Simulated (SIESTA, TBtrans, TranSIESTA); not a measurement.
## Green-function transport: Na chain with one bond drawn out by 2.0 Å

Aim: the current through Na chain with one bond drawn out by 2.0 Å as the bias grows, with the potential solved under bias. The current runs along the third cell vector; the first and last atoms are layers of the leads.

Calculated with SIESTA 5.4.2, TranSIESTA 5.4.2 and TBtrans 5.4.2; LDA, numerical atomic orbitals (DZP), PseudoDojo norm-conserving files converted to PSML; Green functions with half-infinite leads, in the first sound run; inputs show where later runs differ.

### Step 1. The starting structure

The cell holds 10 atoms: 10 Na. Cell: a = 9.000 Å, b = 9.000 Å, c = 35.000 Å, α = 90.0°, β = 90.0°, γ = 90.0°. Regions: left electrode layer, 3 atoms (3 Na); scattering region, 4 atoms (4 Na); right electrode layer, 3 atoms (3 Na). Vacuum lies along a and b. The structure's axis is c.

As a file:

```cif
data_structure
_symmetry_space_group_name_H-M 'P 1'
_symmetry_Int_Tables_number 1
_cell_length_a 9.0000
_cell_length_b 9.0000
_cell_length_c 35.0000
_cell_angle_alpha 90.000
_cell_angle_beta 90.000
_cell_angle_gamma 90.000
_cell_volume 2835.00
loop_
_atom_site_label
_atom_site_type_symbol
_atom_site_fract_x
_atom_site_fract_y
_atom_site_fract_z
_atom_site_occupancy
Na1 Na 0.50000 0.50000 0.04714 1
Na2 Na 0.50000 0.50000 0.14143 1
Na3 Na 0.50000 0.50000 0.23571 1
Na4 Na 0.50000 0.50000 0.33000 1
Na5 Na 0.50000 0.50000 0.42429 1
Na6 Na 0.50000 0.50000 0.57571 1
Na7 Na 0.50000 0.50000 0.67000 1
Na8 Na 0.50000 0.50000 0.76429 1
Na9 Na 0.50000 0.50000 0.85857 1
Na10 Na 0.50000 0.50000 0.95286 1
```

### Step 2. One principal layer of the lead

First the electrode alone: a periodic run of one principal layer, saved for the self-energies. Its Fermi level is the reference for all that follows.

File ELEC.fdf:

```
SystemLabel ELEC
NumberOfAtoms 3
NumberOfSpecies 1
%block ChemicalSpeciesLabel
  1 11 Na
%endblock ChemicalSpeciesLabel
LatticeConstant 1.0 Ang
%block LatticeVectors
  9.000000 0.000000 0.000000
  0.000000 9.000000 0.000000
  0.000000 0.000000 9.900000
%endblock LatticeVectors
AtomicCoordinatesFormat Ang
%block AtomicCoordinatesAndAtomicSpecies
  4.500000 4.500000 1.650000 1
  4.500000 4.500000 4.950000 1
  4.500000 4.500000 8.250000 1
%endblock AtomicCoordinatesAndAtomicSpecies
XC.Functional LDA
XC.Authors PW92
PAO.BasisSize DZP
PAO.EnergyShift 0.01 Ry
PAO.SplitNorm 0.15
Mesh.Cutoff 300 Ry
ElectronicTemperature 300 K
Spin non-polarized
MaxSCFIterations 200
SCF.MustConverge true
SCF.DM.Tolerance 0.0001
SCF.H.Tolerance 0.001 eV
SCF.Mixer.Method Pulay
SCF.Mixer.Weight 0.1
SCF.Mixer.History 10
WriteMullikenPop 1
%block kgrid.MonkhorstPack
  1 0 0 0.0
  0 1 0 0.0
  0 0 32 0.0
%endblock kgrid.MonkhorstPack
Diag.ParallelOverK true
TS.HS.Save true
TS.DE.Save true
```

Started as:

```bash
> OMP_NUM_THREADS=1 mpirun -n 4 siesta ELEC.fdf > main.lead.out
```

The log of the run:

```text
[set-up: chosen lines alone; mixer, timer, moment and ruler lines and repeats of a warning are left out throughout]
                           *  WELCOME TO SIESTA  *
reinit: Reading from file ELEC.fdf
reinit: System Label: ELEC
Semicore shell(s) with  8 electrons included in the valence for Na
%block PAO.Basis                 # Define Basis set
# WARNING: This information might be incomplete!
Na                    4                    # Species label, number of l-shells
 n=2   0   1                         # n, l, Nzeta
   2.620
   1.000
 n=3   0   2                         # n, l, Nzeta
   8.738      6.595
   1.000      1.000
 n=2   1   1                         # n, l, Nzeta
   3.009
   1.000
 n=3   1   1                         # n, l, Nzeta
   8.738
   1.000
%endblock PAO.Basis
siesta: System type = bulk
initatomlists: Number of atoms, orbitals, and projectors:      3    27    24
redata: Spin configuration                          = none
redata: Mesh Cutoff                                 =   300.0000 Ry
redata: Max. number of SCF Iter                     =      200
Total number of electrons:    27.000000
siesta: k-grid: Number of k-points = 17
Attempting to read DM from file... Failed...
InitMesh: MESH = 96 x 96 x 108 = 995328
InitMesh: Mesh cutoff (required, used) =   300.000   314.456 Ry
[...]
iscf     Eharris(eV)        E_KS(eV)     FreeEng(eV)     dDmax    Ef(eV) dHmax(eV)
   scf:    1    -3720.697726    -3718.891096    -3718.894884  0.709309 -2.694905  1.734974
   scf:    2    -3718.904092    -3718.897625    -3718.901413  0.008268 -2.712047  1.526004
   scf:    3    -3718.938901    -3718.919761    -3718.923550  0.057599 -2.833919  0.026040
   scf:    4    -3718.919705    -3718.919743    -3718.923533  0.003531 -2.820786  0.085728
   scf:    5    -3718.919852    -3718.919801    -3718.923591  0.003029 -2.811084  0.005563
   scf:    6    -3718.919801    -3718.919801    -3718.923591  0.000168 -2.810425  0.000398
mix: Pulay -- inversion failed, > SVD [rank/size] 3 / 5
   scf:    7    -3718.919801    -3718.919801    -3718.923591  0.000014 -2.810478  0.000004
SCF Convergence by DM+H criterion
max |DM_out - DM_in|         :     0.0000143799
max |H_out - H_in|      (eV) :     0.0000038775
SCF cycle converged after 7 iterations
[...]
siesta: E_KS(eV) =            -3718.9198
[...]
Max    0.000000    constrained
[...]
siesta: Final energy (eV):
siesta:  Band Struct. =    -841.833802
siesta:       Kinetic =    2271.199913
siesta:       Hartree =    2617.323868
siesta:         Edftu =       0.000000
siesta:       Eso     =       0.000000
siesta:    Ext. field =       0.000000
siesta:         Exch. =    -494.043695
siesta:         Corr. =     -47.960744
siesta:     Bulk bias =       0.000000
siesta:   Exch.-corr. =    -542.004439
siesta:  Ion-electron =   -7635.241132
siesta:       Ion-ion =    -430.198012
siesta:       Ekinion =       0.000000
siesta: D3 dispersion =       0.000000
siesta:         Total =   -3718.919801
siesta:         Fermi =      -2.810478
[...]
WARNING: BASIS_ENTHALPY and BASIS_HARRIS_ENTHALPY files are deprecated. They will be removed in future releases.
[...]
Mulliken Atomic Populations:
Atom #   charge [q] valence [e]  Species
     1     0.000000    9.000000  Na
     2    -0.000000    9.000000  Na
     3    -0.000000    9.000000  Na
--------------------
 Total     0.000000
[...]
Job completed
Job completed
```

Run time: 2.2 s. Hardware: 4 MPI ranks of Arm Neoverse V2, shared host; peak memory 0.75 GiB.

This step gave:

```yaml
free_energy: -3718.9236 eV
fermi_energy: -2.810 eV
orbitals: 27
largest_coupling_past_the_next_principal_layer: 0 eV
```

SIESTA lists orbital radii in bohr. The longest on the lead's atoms, 8.74 bohr, is 4.62 Å, so two such orbitals overlap up to 9.25 Å; the nearest atoms of layers two apart are 13.20 Å apart. The projectors of the pseudopotentials let the Hamiltonian reach a little farther than the overlap.

A principal layer may touch only the next one. The stored Hamiltonian has no element past the next layer.

### Step 3. Self-consistent junction, 0 V

This step: LDA, numerical atomic orbitals (DZP), PseudoDojo norm-conserving files converted to PSML; open system by non-equilibrium Green functions (TranSIESTA 5.4.2).

The scattering region is made self-consistent with the leads attached; the density comes from a contour in the complex plane, and the charge is free to flow in or out.

File DEV.fdf:

```
SystemLabel DEV
NumberOfAtoms 10
NumberOfSpecies 1
%block ChemicalSpeciesLabel
  1 11 Na
%endblock ChemicalSpeciesLabel
LatticeConstant 1.0 Ang
%block LatticeVectors
  9.000000 0.000000 0.000000
  0.000000 9.000000 0.000000
  0.000000 0.000000 35.000000
%endblock LatticeVectors
AtomicCoordinatesFormat Ang
%block AtomicCoordinatesAndAtomicSpecies
  4.500000 4.500000 1.650000 1
  4.500000 4.500000 4.950000 1
  4.500000 4.500000 8.250000 1
  4.500000 4.500000 11.550000 1
  4.500000 4.500000 14.850000 1
  4.500000 4.500000 20.150000 1
  4.500000 4.500000 23.450000 1
  4.500000 4.500000 26.750000 1
  4.500000 4.500000 30.050000 1
  4.500000 4.500000 33.350000 1
%endblock AtomicCoordinatesAndAtomicSpecies
XC.Functional LDA
XC.Authors PW92
PAO.BasisSize DZP
PAO.EnergyShift 0.01 Ry
PAO.SplitNorm 0.15
Mesh.Cutoff 300 Ry
ElectronicTemperature 300 K
Spin non-polarized
MaxSCFIterations 200
SCF.MustConverge true
SCF.DM.Tolerance 0.002
SCF.H.Tolerance 0.03 eV
TS.SCF.DM.Tolerance 0.0001
TS.SCF.H.Tolerance 2.205e-04 Ry
SCF.Mixer.Method Pulay
SCF.Mixer.Weight 0.1
SCF.Mixer.History 10
WriteMullikenPop 1
%block kgrid.MonkhorstPack
  1 0 0 0.0
  0 1 0 0.0
  0 0 5 0.0
%endblock kgrid.MonkhorstPack
%block TS.Elecs
  Left
  Right
%endblock TS.Elecs
%block TS.Elec.Left
  HS ELEC.TSHS
  DM-init bulk
  chemical-potential Left
  semi-inf-direction -A3
  electrode-position 1
  bulk true
  Eta 0.0001 eV
  Out-of-core true
  tbt.Out-of-core false
%endblock TS.Elec.Left
%block TS.Elec.Right
  HS ELEC.TSHS
  DM-init bulk
  chemical-potential Right
  semi-inf-direction +A3
  electrode-position end -1
  bulk true
  Eta 0.0001 eV
  Out-of-core true
  tbt.Out-of-core false
%endblock TS.Elec.Right
%block TS.ChemPots
  Left
  Right
%endblock TS.ChemPots
%block TS.ChemPot.Left
  mu V/2
  contour.eq
    begin
      C-Left
      T-Left
    end
%endblock TS.ChemPot.Left
%block TS.Contour.C-Left
  part circle
  from -80.0 eV + V/2 to -10 kT + V/2
  points 40
  method g-legendre
%endblock TS.Contour.C-Left
%block TS.Contour.T-Left
  part tail
  from prev to inf
  points 10
  method g-fermi
%endblock TS.Contour.T-Left
%block TS.ChemPot.Right
  mu -V/2
  contour.eq
    begin
      C-Right
      T-Right
    end
%endblock TS.ChemPot.Right
%block TS.Contour.C-Right
  part circle
  from -80.0 eV - V/2 to -10 kT - V/2
  points 40
  method g-legendre
%endblock TS.Contour.C-Right
%block TS.Contour.T-Right
  part tail
  from prev to inf
  points 10
  method g-fermi
%endblock TS.Contour.T-Right
TS.Elecs.Neglect.Principal true
TS.Contours.Eq.Pole 2.5 eV
%block TS.Contours.nEq
  neq
%endblock TS.Contours.nEq
%block TS.Contour.nEq.neq
  part line
  from -|V|/2 - 5 kT to |V|/2 + 5 kT
  delta 0.02 eV
  method mid-rule
%endblock TS.Contour.nEq.neq
SaveElectrostaticPotential true
DM.UseSaveDM true
SolutionMethod transiesta
TS.Voltage 0 eV
TS.SCF.dQ.Converge false
TS.Contours.nEq.Eta 0.005 eV
```

Started as:

```bash
> OMP_NUM_THREADS=1 mpirun -n 4 siesta DEV.fdf > main.scf0.out
```

The log of the run:

```text
[set-up: chosen lines alone; mixer, timer, moment and ruler lines and repeats of a warning are left out throughout]
                           *  WELCOME TO SIESTA  *
reinit: Reading from file DEV.fdf
reinit: System Label: DEV
Semicore shell(s) with  8 electrons included in the valence for Na
# WARNING: This information might be incomplete!
siesta: System type = bulk
initatomlists: Number of atoms, orbitals, and projectors:     10    90    80
redata: Spin configuration                          = none
redata: Mesh Cutoff                                 =   300.0000 Ry
redata: Max. number of SCF Iter                     =      200
Total number of electrons:    90.000000
siesta: k-grid: Number of k-points = 3
ts: Voltage                                         =    0.0000 Volts
ts: Electronic temperature                          =  300.000000 K
ts: Solution method                                 =    BTD
ts:           >> Electrodes <<
ts: >> Left
ts:   Semi-infinite direction for electrode         = negative wrt. E3
ts:   Chemical shift                                =    0.000000 eV
ts:   Electronic temperature                        =  300.000000 K
ts:   Bulk H, S in electrode region                 =    T
ts: >> Right
ts:   Semi-infinite direction for electrode         = positive wrt. E3
ts:   Chemical shift                                =    0.000000 eV
ts:   Electronic temperature                        =  300.000000 K
ts:   Bulk H, S in electrode region                 =    T
ts:            >> Residual contour <<
ts:    Number of poles                              =   16
ts:          >> Equilibrium contour <<
 Left principal cell is perfect!
 Right principal cell is perfect!
Attempting to read DM, EDM from TSDE file... Failed...
Attempting to read DM from file... Failed...
transiesta: Initialization run using siesta
InitMesh: MESH = 96 x 96 x 384 = 3538944
InitMesh: Mesh cutoff (required, used) =   300.000   314.456 Ry
[...]
iscf     Eharris(eV)        E_KS(eV)     FreeEng(eV)     dDmax    Ef(eV) dHmax(eV)
   scf:    1   -12401.248615   -12395.642945   -12395.645086  0.777924 -2.639909  4.777565
   scf:    2   -12395.710075   -12395.885001   -12395.887908  0.140512 -2.774005  1.775637
   scf:    3   -12395.966842   -12395.957198   -12395.960465  0.032567 -2.739375  1.796595
   scf:    4   -12396.043790   -12396.021254   -12396.027319  0.059797 -2.812831  1.160636
   scf:    5   -12396.034145   -12396.035327   -12396.042937  0.032379 -2.892299  0.410108
   scf:    6   -12396.005215   -12396.032273   -12396.039342  0.024476 -2.906951  0.584232
   scf:    7   -12396.050059   -12396.046045   -12396.052439  0.027105 -2.889002  0.035872
   scf:    8   -12396.045982   -12396.046048   -12396.052369  0.000955 -2.889094  0.078771
   scf:    9   -12396.046777   -12396.046601   -12396.052605  0.005717 -2.882595  0.009950
   scf:   10   -12396.046333   -12396.046493   -12396.052657  0.002451 -2.880313  0.015004
   scf:   11   -12396.046509   -12396.046503   -12396.052663  0.000407 -2.880153  0.003158
SCF Convergence by DM+H criterion
max |DM_out - DM_in|         :     0.0004071298
max |H_out - H_in|      (eV) :     0.0031576155
SCF cycle converged after 11 iterations
[...]
*  WELCOME TO TRANSIESTA  *
[...]
transiesta: Initializing bulk DM in electrodes.
[...]
transiesta: Charge distribution, target =     90.00000
Total charge                  [Q]  :     89.96602
Device                        [D]  :     35.70049
Left                          [E1] :    26.68175
Left                 / device [C1] :     0.29189
Right                         [E2] :    26.68175
Right                / device [C2] :     0.29189
Other                         [O]  :      0.31825
Excess charge                [dQ]  : -3.39842E-02
ts-q:         D        E1        C1        E2        C2         dQ
ts-q:    35.741    26.682     0.304    26.682     0.304  0.300E-01
[...]
iscf     Eharris(eV)        E_KS(eV)     FreeEng(eV)     dDmax    Ef(eV) dHmax(eV)
ts-scf:    1   -14509.282481   -14508.825846   -14508.825846  0.021696 -2.880153  0.208609
ts-q:    35.697    26.682     0.297    26.682     0.297 -0.269E-01
ts-scf:    2   -14508.310834   -14508.573462   -14508.573462  0.010326 -2.880153  0.128236
ts-q:    35.714    26.682     0.297    26.682     0.297 -0.103E-01
ts-scf:    3   -14508.669575   -14508.620967   -14508.620967  0.005968 -2.880153  0.042683
ts-q:    35.707    26.682     0.296    26.682     0.296 -0.201E-01
ts-scf:    4   -14508.520382   -14508.571253   -14508.571253  0.002066 -2.880153  0.032962
ts-q:    35.711    26.682     0.295    26.682     0.295 -0.181E-01
ts-scf:    5   -14508.572165   -14508.571626   -14508.571626  0.004187 -2.880153  0.010082
ts-q:    35.709    26.682     0.295    26.682     0.295 -0.200E-01
ts-scf:    6   -14508.556904   -14508.564376   -14508.564376  0.000952 -2.880153  0.005698
ts-q:    35.711    26.682     0.296    26.682     0.296 -0.158E-01
ts-scf:    7   -14508.620678   -14508.592324   -14508.592324  0.001635 -2.880153  0.016319
ts-q:    35.709    26.682     0.295    26.682     0.295 -0.191E-01
ts-scf:    8   -14508.545853   -14508.569277   -14508.569277  0.001209 -2.880153  0.001210
ts-q:    35.709    26.682     0.295    26.682     0.295 -0.194E-01
ts-scf:    9   -14508.563858   -14508.566587   -14508.566587  0.000253 -2.880153  0.003741
ts-q:    35.709    26.682     0.295    26.682     0.295 -0.189E-01
ts-scf:   10   -14508.575582   -14508.571056   -14508.571056  0.000301 -2.880153  0.000258
ts-q:    35.709    26.682     0.295    26.682     0.295 -0.188E-01
ts-scf:   11   -14508.571265   -14508.571160   -14508.571160  0.000008 -2.880153  0.000146
SCF Convergence by DM+H criterion
max |DM_out - DM_in|         :     0.0000082473
max |H_out - H_in|      (eV) :     0.0001456913
     Q(TS) - Q(dev)          :    -0.0188457672
SCF cycle converged after 11 iterations
[...]
siesta: E_KS(eV) =           -12396.3147
[...]
Max    0.063817    constrained
[...]
Max    0.063817    constrained
[...]
transiesta: Charge distribution, target =     90.00000
Total charge                  [Q]  :     89.98115
Device                        [D]  :     35.70907
Left                          [E1] :    26.68175
Left                 / device [C1] :     0.29516
Right                         [E2] :    26.68175
Right                / device [C2] :     0.29516
Other                         [O]  :      0.31825
Excess charge                [dQ]  : -1.88458E-02
[...]
siesta: Final energy (eV):
siesta:  Band Struct. =   -2813.865770
siesta:       Kinetic =    7571.159161
siesta:       Hartree =    8746.275693
siesta:         Edftu =       0.000000
siesta:       Eso     =       0.000000
siesta:    Ext. field =       0.000000
siesta:         Exch. =   -1646.576119
siesta:         Corr. =    -159.803104
siesta:     Bulk bias =       0.000000
siesta:   Exch.-corr. =   -1806.379223
siesta:  Ion-electron =  -25503.167212
siesta:       Ion-ion =   -1404.203126
siesta:       Ekinion =       0.000000
siesta: D3 dispersion =       0.000000
siesta:         Total =  -12396.314706
ts:         E-dN  =       0.000000
ts:     Band Stru =   -1126.640033
ts:       Kinetic =    3028.925006
ts:      Ion-elec =  -23073.189511
ts:         Total =  -14508.571160
siesta:         Fermi =      -2.880153
siesta: Atomic forces (eV/Ang):
siesta:      1    0.000000   -0.000000    0.000660
siesta:      2   -0.000000    0.000000    0.011614
siesta:      3   -0.000000    0.000000    0.008216
siesta:      4    0.000000   -0.000000    0.063817
siesta:      5    0.000000   -0.000000    0.028468
siesta:      6   -0.000000    0.000000   -0.028468
siesta:      7    0.000000    0.000000   -0.063817
siesta:      8    0.000000    0.000000   -0.008216
siesta:      9    0.000000   -0.000000   -0.011614
siesta:     10   -0.000000    0.000000   -0.000660
siesta: ----------------------------------------
siesta:    Tot    0.000000   -0.000000   -0.000000
[...]
WARNING: BASIS_ENTHALPY and BASIS_HARRIS_ENTHALPY files are deprecated. They will be removed in future releases.
[...]
Mulliken Atomic Populations:
Atom #   charge [q] valence [e]  Species
     1     0.000000    9.000000  Na
     2    -0.000291    9.000291  Na
     3     0.011832    8.988168  Na
     4    -0.033895    9.033895  Na
     5     0.031777    8.968223  Na
     6     0.031776    8.968224  Na
     7    -0.033895    9.033895  Na
     8     0.011832    8.988168  Na
     9    -0.000291    9.000291  Na
    10    -0.000000    9.000000  Na
--------------------
 Total     0.018846
dhscf: Vacuum level (max, mean) =   -0.034218   -0.105031 eV
[...]
Job completed
Job completed
```

Elapsed: 9.8 s, on 4 MPI ranks; peak memory 1.1 GiB.

This step gave:

```
orbitals                         : 90
excess charge of the open region : -0.0188 e
```

The open region is not held to a fixed charge; it ends 0.019 electron under neutrality, which is small.

(Part 1 of 5 ends here.)

[Logs are printed without paths, hosts, clocks, repeated set-up lines and the standing remarks that a program may print on its own settings, such as how far it seeks lower states.]

[Hosts, paths, dates, database ids (printed as entryN), source tags and the programs' standing remarks are cut or masked in the printed files.]

[The hand estimate by Mott's formula is printed only where it lies within 25 % of the full integral.]
